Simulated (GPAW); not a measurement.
# rock-salt (TiC)₁₋ₓ(ZrC)ₓ at x = 0.875: the C K absorption edge

What does the C K edge look like in rock-salt (TiC)₁₋ₓ(ZrC)ₓ at x = 0.875?

Calculated with GPAW 26.7.0; X-ray absorption from dipole matrix elements to empty bands, plane-wave PAW LDA.

## 1. Set-up

The cell holds 16 atoms: 7 Zr, 8 C and 1 Ti. Cell: a = 6.581 Å, b = 6.581 Å, c = 6.581 Å, α = 60.0°, β = 60.0°, γ = 60.0°. 16-atom rock-salt cell, 7 of 8 Ti sites taken by Zr at random, lattice constants typed for the ends and interpolated (Vegard).

## 2. Relaxation

Bond lengths around the absorber set the edge shape, so the atoms are relaxed before any spectrum.

relax.py

```python
import numpy as np
from ase import Atoms
from ase.parallel import parprint, paropen
from gpaw import GPAW, PW, FermiDirac, Mixer, MixerDif, setup_paths
from ase.optimize import BFGS

atoms = Atoms('ZrCZrCZrCZrCZrCZrCZrCTiC',
    cell=[[0, 4.6535, 4.6535],
     [4.6535, 0, 4.6535],
     [4.6535, 4.6535, 0]],
    scaled_positions=[[0.000159, 0.000685, 0.00102],
     [0.755021, 0.253036, 0.248044],
     [0.99901, 0.999961, 0.503911],
     [0.747869, 0.247913, 0.751732],
     [0.99985, 0.501054, 0.998336],
     [0.75244, 0.748296, 0.245501],
     [0.00098, 0.500224, 0.496354],
     [0.750259, 0.749108, 0.751484],
     [0.49827, 0.99867, 0.999915],
     [0.250386, 0.246134, 0.250806],
     [0.502558, 0.997447, 0.499814],
     [0.251127, 0.250561, 0.750867],
     [0.502544, 0.501221, 0.998174],
     [0.251762, 0.752599, 0.251632],
     [0.496331, 0.500581, 0.501341],
     [0.24497, 0.74957, 0.75401]],
    pbc=True)
atoms.calc = GPAW(legacy_gpaw=True, mode=PW(500, force_complex_dtype=True), xc='LDA', setups={},
    kpts={'size': (4, 4, 4), 'gamma': True}, occupations=FermiDirac(0.08),
    charge=0, mixer=Mixer(0.1, 5, 50), maxiter=150,
    convergence={'density': 0.0001, 'eigenstates': 1e-6}, txt='relax.txt')
steps = []
opt = BFGS(atoms, logfile='-')
opt.attach(lambda: steps.append([atoms.get_potential_energy(), float(np.linalg.norm(atoms.get_forces(), axis=1).max())]))
done = opt.run(fmax=0.05, steps=30)
out = dict(done=bool(done), steps=steps, frac=atoms.get_scaled_positions().tolist())
import json
with paropen('out.json', 'w') as f:
    json.dump(out, f)
```

Run with:

```
$ OMP_NUM_THREADS=1 mpirun -n 4 gpaw python relax.py
```

Numbers of over 12 decimals in the logs are rounded to 6 here.

The program printed:

```text
Input parameters:
  convergence: {density: 0.0001,
                eigenstates: 1e-06}
  kpts: {gamma: True,
         size: (4, 4, 4)}
  maxiter: 150
  mixer: {backend: pulay,
          beta: 0.1,
          method: separate,
          nmaxold: 5,
          weight: 50}
  mode: {ecut: 500.0,
         force_complex_dtype: True,
         name: pw}
  occupations: {fixmagmom: False,
                name: fermi-dirac,
[...]
Forces in eV/Ang:
[...]
14 Ti    0.00180    0.02371    0.02469
 15 C    -0.01138   -0.01220   -0.01256
Step     Time          Energy          fmax
BFGS:    0 01:59:03     -160.233783        0.911258
BFGS:    1 02:00:00     -160.289491        0.693414
BFGS:    2 02:01:10     -160.362653        0.152815
BFGS:    3 02:02:00     -160.365072        0.085857
BFGS:    4 02:02:43     -160.366297        0.069005
BFGS:    5 02:03:19     -160.366750        0.048276
[key lines of the parts left out:]
Converged after 5 iterations.
Dipole moment: (0.107139, -0.183991, 0.078079) |e|*Ang
Free energy:   -160.366750
Fermi level: 10.14448
```

The job ended after 6.5 min (4 MPI ranks of Arm Neoverse V2, shared host; peak memory 0.44 GiB; 26 min of CPU time).

In 5 steps the energy fell by 133 meV (energies extrapolated to zero smearing) and the largest force to 0.048 eV/Å. Atom 16 (C; the text counts from 1, the script from 0) is among those that moved most, by 0.06 Å.

## 3. Ground state of the crystal

A plain self-consistent run shows whether there is a gap, which decides the set-up of the core-hole run.

scf.py

```python
import numpy as np
from ase import Atoms
from ase.parallel import parprint, paropen
from gpaw import GPAW, PW, FermiDirac, Mixer, MixerDif, setup_paths
from gpaw.test import gen
setup_paths.insert(0, '.')
gen('C', name='nch1s', xcname='LDA', corehole=(1, 0, 0), write_xml=True)
from gpaw.mpi import world
world.barrier()

atoms = Atoms('ZrCZrCZrCZrCZrCZrCZrCTiC',
    cell=[[0, 4.6535, 4.6535],
     [4.6535, 0, 4.6535],
     [4.6535, 4.6535, 0]],
    scaled_positions=[[0.0004196, 0.999814, 0.0001349],
     [0.7456658, 0.2543708, 0.2546899],
     [0.9999792, 0.9998209, 0.5004089],
     [0.7456727, 0.2542605, 0.746111],
     [0.0001255, 0.5000511, 0.0000993],
     [0.7462647, 0.7457804, 0.2540541],
     [0.0001548, 0.4998949, 0.5001351],
     [0.7501038, 0.749552, 0.7500108],
     [0.5003936, 0.9996588, 0.0003247],
     [0.2503079, 0.249499, 0.2503131],
     [0.5003639, 0.9995407, 0.5002084],
     [0.2551138, 0.2546258, 0.7449603],
     [0.5003431, 0.4998504, 0.9999395],
     [0.2547676, 0.7450322, 0.2552202],
     [0.4994896, 0.4995689, 0.5001358],
     [0.2543507, 0.7457716, 0.7461569]],
    pbc=True)
atoms.calc = calc = GPAW(legacy_gpaw=True, mode=PW(500, force_complex_dtype=True), xc='LDA', setups={1: 'nch1s'},
    kpts={'size': (4, 4, 4), 'gamma': True}, occupations=FermiDirac(0.05),
    charge=0, mixer=Mixer(0.1, 5, 50), maxiter=150,
    convergence={'density': 0.0001, 'eigenstates': 1e-6}, txt='scf.txt')
energy = atoms.get_potential_energy() + calc.get_reference_energy()
ef = calc.get_fermi_level()
out = dict(energy=energy, fermi=ef, forces=atoms.get_forces().tolist())
parprint(f'all-electron energy {energy:.4f} eV, Fermi level {ef:.4f} eV')
ev = np.array([[calc.get_eigenvalues(k, s) for k in range(len(calc.get_ibz_k_points()))] for s in range(calc.get_number_of_spins())])
out['homo'], out['lumo'], out['counts'] = ev[ev < ef].max(), ev[ev > ef].min(), sorted(set((ev < ef).sum((0, 2)).tolist()))
out['filled'] = (ev[:, 0] < ef).sum(1).tolist()
import json
with paropen('out.json', 'w') as f:
    json.dump(out, f)
```

Run with:

```
$ OMP_NUM_THREADS=1 mpirun -n 4 gpaw python scf.py
```

The program printed:

```text
Input parameters:
  convergence: {density: 0.0001,
                eigenstates: 1e-06}
  kpts: {gamma: True,
         size: (4, 4, 4)}
  maxiter: 150
  mixer: {backend: pulay,
          beta: 0.1,
          method: separate,
          nmaxold: 5,
          weight: 50}
  mode: {ecut: 500.0,
         force_complex_dtype: True,
         name: pw}
  occupations: {fixmagmom: False,
                name: fermi-dirac,
                width: 0.05}
  setups: {1: nch1s}

Initialize ...

[... PAW data sets ...]

Reference energy: -715830.308240  # eV

Spin-paired calculation

[... convergence settings ...]
Symmetries present (total): 1
  [... symmetry matrices ...]

64 k-points: 4 x 4 x 4 Monkhorst-Pack grid + [1/8,1/8,1/8]
36 k-points in the irreducible part of the Brillouin zone
       k-points in crystal coordinates                weights
   0:     0.00000000    0.00000000    0.00000000          1/64
   1:     0.00000000    0.00000000    0.25000000          2/64
   2:     0.00000000    0.00000000    0.50000000          1/64
   3:     0.00000000    0.25000000   -0.25000000          2/64
   4:     0.00000000    0.25000000    0.00000000          2/64
   5:     0.00000000    0.25000000    0.25000000          2/64
   6:     0.00000000    0.25000000    0.50000000          2/64
   7:     0.00000000    0.50000000    0.00000000          1/64
   8:     0.00000000    0.50000000    0.25000000          2/64
   9:     0.00000000    0.50000000    0.50000000          1/64
          ...
  35:     0.50000000    0.50000000    0.50000000          1/64

Wave functions: Plane wave expansion
  Cutoff energy: 500.000 eV
  Number of coefficients (min, max): 5029, 5124
  Pulay-stress correction: 0.000000 eV/Ang^3 (de/decut=0.000000)
  Using FFTW library
  Wavefunction extrapolation:
    Improved wavefunction reuse through dual PAW basis

Occupation numbers: Fermi-Dirac:
  width: 0.0500  # eV

Eigensolver
   Davidson(niter=2)

Densities:
  Coarse grid: 35*35*35 grid
  Fine grid: 70*70*70 grid
  Total Charge: 0.000000

Density mixing:
  Method: separate
  Backend: pulay
  Linear mixing parameter: 0.1
  old densities: 5
  Width of damping distribution: 1.1
  Damping of long wavelength oscillations: 50

[... Hamiltonian set-up ...]
Number of atoms: 16
Number of atomic orbitals: 136
Number of bands in calculation: 81
Number of valence electrons: 128
Bands to converge: occupied

... initialized

Initializing position-dependent things.

Density initialized from atomic densities
Creating initial wave functions:
  81 bands from LCAO basis set

                       Zr

                       C

                C    Zr
              Zr C     Zr

          C     Ti   C
              C
                C
             Zr
         C    Zr
       Zr

Atomic positions and initial magnetic moments

Positions:
   0 Zr     4.653262    0.002580    4.654587    ( 0.0000,  0.0000,  0.0000)
   1 C      2.368914    4.655155    4.653670    ( 0.0000,  0.0000,  0.0000)
   2 Zr     6.981319    6.982056    9.306070    ( 0.0000,  0.0000,  0.0000)
   3 C      4.655229    6.942015    4.653189    ( 0.0000,  0.0000,  0.0000)
   4 Zr     2.327450    0.001046    2.327572    ( 0.0000,  0.0000,  0.0000)
   5 C      4.652730    4.654984    6.943232    ( 0.0000,  0.0000,  0.0000)
   6 Zr     4.653640    2.328099    2.326981    ( 0.0000,  0.0000,  0.0000)
[...]
13 C      4.654675    2.373228    4.652568    ( 0.0000,  0.0000,  0.0000)
  14 Ti     4.652126    4.651757    4.649119    ( 0.0000,  0.0000,  0.0000)
  15 C      6.942689    4.655862    4.654069    ( 0.0000,  0.0000,  0.0000)

Unit cell:
           periodic     x           y           z      points  spacing
  1. axis:    yes    0.000000    4.653500    4.653500    35     0.1535
  2. axis:    yes    4.653500    0.000000    4.653500    35     0.1535
  3. axis:    yes    4.653500    4.653500    0.000000    35     0.1535

  Lengths:   6.581043   6.581043   6.581043
  Angles:   60.000000  60.000000  60.000000

Effective grid spacing dv^(1/3) = 0.1675

iter:   1  -175.535098
iter:   2  -166.047386   -0.45  -0.86
iter:   3  -160.556256   +0.05  -1.01
iter:   4  -160.491620   -1.10  -1.50
iter:   5  -160.394890   -2.17  -1.52
iter:   6  -160.815999   -1.42  -1.53
iter:   7  -160.369486   -1.80  -1.73
iter:   8  -160.351906   -1.81  -2.21
iter:   9  -160.346389c  -3.04  -2.60
iter:  10  -160.339212c  -3.00  -2.59
iter:  11  -160.337883c  -4.11  -3.00
iter:  12  -160.338141c  -4.30  -3.43
iter:  13  -160.337928c  -4.93  -3.26
iter:  14  -160.337903c  -4.89  -3.50
iter:  15  -160.337900c  -6.12c -3.86
iter:  16  -160.337904c  -6.65c -4.11c

Converged after 16 iterations.

Dipole moment: (0.107783, -0.183543, 0.078722) |e|*Ang

Energy contributions relative to reference atoms: (reference = -715830.308240)

Kinetic:        +94.602964
Potential:     -110.688059
External:        +0.000000
XC:            -146.622091
Entropy (-ST):   -0.024111
Local:           +2.381337
SIC:             +0.000000
--------------------------
Free energy:   -160.349959
Extrapolated:  -160.337904

Showing only first 2 kpts
 Kpt  Band  Eigenvalues  Occupancy
  0    62     10.35677    0.02021
  0    63     10.35691    0.02015
  0    64     11.12309    0.00000
  0    65     11.12366    0.00000

  1    62      9.80541    1.99682
  1    63      9.80561    1.99681
  1    64     10.51129    0.00093
  1    65     10.59057    0.00019

Fermi level: 10.12754

No gap
No difference between direct/indirect transitions

Forces in eV/Ang:
  0 Zr    0.00771   -0.00868   -0.00658
  1 C    -0.01093    0.00389    0.00334
  2 Zr   -0.00279   -0.00132    0.02893
  3 C    -0.02136    0.00833   -0.00113
  4 Zr   -0.00480    0.02556   -0.01022
  5 C     0.00050   -0.00164   -0.01147
  6 Zr   -0.01829   -0.00055   -0.00887
[...]
13 C    -0.00957   -0.03022    0.01359
 14 Ti    0.00114    0.02650    0.02558
 15 C    -0.01569   -0.00974   -0.01102
Scalar-relativistic atomic LDA calculation for C (Carbon, Z=6)
Core hole in 1s state (1s occupation: 2.0)
300 radial gridpoints.
|------------------------------------------------|
|------------------------------------------------|
[... the atom generator's iteration count ...]

Energy contributions:
-------------------------
Kinetic:      +37.233774
XC:            -4.729621
Potential:    -69.944456
-------------------------
Total:        -37.440303

state      eigenvalue         ekin         rmax
-----------------------------------------------
1s^2.0 :    -9.951671    15.733548        0.175
2s^2.0 :    -0.501207     1.649369        1.216
2p^2.0 :    -0.198967     1.233970        1.191
-----------------------------------------------
(units: Bohr and Hartree)

Generating PAW setup
Kinetic energy of the core from tauc = 31.481335
Cutoffs:
rc(s)=1.200
rc(p)=1.200
rc(d)=1.200
rc(vbar)=1.080
rc(comp)=1.200
rc(nct)=1.200

Kinetic energy of the core states: 31.467096
Charge: 0.0
Core electrons: 2.0
Valence electrons: 4.0
Pseudo-core charge: 0.032813
Shape function alpha=6.944
Pseudo-electron charge 4.032078
state    eigenvalue         norm
--------------------------------
2s(2) :    -0.501207     1.045313
*s    :     0.498793
2p(2) :    -0.198967     0.954320
*p    :     0.801033
*d    :     0.000000
--------------------------------

Diagonalizing with gridspacing h=0.050

state   all-electron     PAW
-------------------------------
2s:      -0.501207    -0.501829
2p:      -0.198967    -0.199729
*d:                    0.045938
*f:                    0.074849
-------------------------------
all-electron energy -715990.6461 eV, Fermi level 10.1275 eV
```

It took 2.1 min on 4 MPI ranks; peak memory 0.43 GiB.

The mesh shows no gap, so the system is treated as a metal and the core electron is put at the Fermi level (neutral cell).

## 4. Reference energy of the cell

The photon energy needs a difference of total energies, so the cell and mesh of the coming hole run are first run without a hole.

Edit scf.py of step 3 so:

```diff
@@ -32,3 +32,3 @@
 atoms.calc = calc = GPAW(legacy_gpaw=True, mode=PW(500, force_complex_dtype=True), xc='LDA', setups={1: 'nch1s'},
-    kpts={'size': (4, 4, 4), 'gamma': True}, occupations=FermiDirac(0.05),
+    kpts={'size': (4, 4, 4), 'gamma': True}, occupations=FermiDirac(0.1),
     charge=0, mixer=Mixer(0.1, 5, 50), maxiter=150,
```

The program printed:

```text
Input parameters:
  convergence: {density: 0.0001,
                eigenstates: 1e-06}
  kpts: {gamma: True,
         size: (4, 4, 4)}
  maxiter: 150
  mixer: {backend: pulay,
          beta: 0.1,
          method: separate,
          nmaxold: 5,
          weight: 50}
  mode: {ecut: 500.0,
         force_complex_dtype: True,
         name: pw}
  occupations: {fixmagmom: False,
                name: fermi-dirac,
[...]
2s(2) :    -0.501207     1.045313
*s    :     0.498793
2p(2) :    -0.198967     0.954320
*p    :     0.801033
*d    :     0.000000
--------------------------------

Diagonalizing with gridspacing h=0.050

state   all-electron     PAW
-------------------------------
2s:      -0.501207    -0.501829
2p:      -0.198967    -0.199729
*d:                    0.045938
*f:                    0.074849
-------------------------------
all-electron energy -715990.6483 eV, Fermi level 10.1533 eV
[key lines of the parts left out:]
Converged after 16 iterations.
Dipole moment: (0.107756, -0.183553, 0.078690) |e|*Ang
Free energy:   -160.381503
Fermi level: 10.15331
```

The job ended after 2.1 min (4 MPI ranks; peak memory 0.44 GiB; 8.6 min of CPU time).

Reference energy: -715990.648 eV with the cores included.

(Continued in part 2 of 3.)

[Banner, clock and machine lines of the logs are left out without a mark of their own.]

[Logs are printed without paths, hosts, clocks, repeated set-up lines and the standing remarks that a program may print on its own settings, such as how far it seeks lower states.]

[Hosts, paths, dates, database ids (printed as entryN), source tags and the programs' standing remarks are cut or masked in the printed files.]

[Lists of maxima count a maximum above −3 eV only where it reaches 4 % of the highest in the window and stands out from its surroundings by 2 % of it (1.5 % where it reaches 55 %); shoulders and weaker maxima are passed over, and of the rest the first, up to two pre-edge ones and the few strongest are named.]
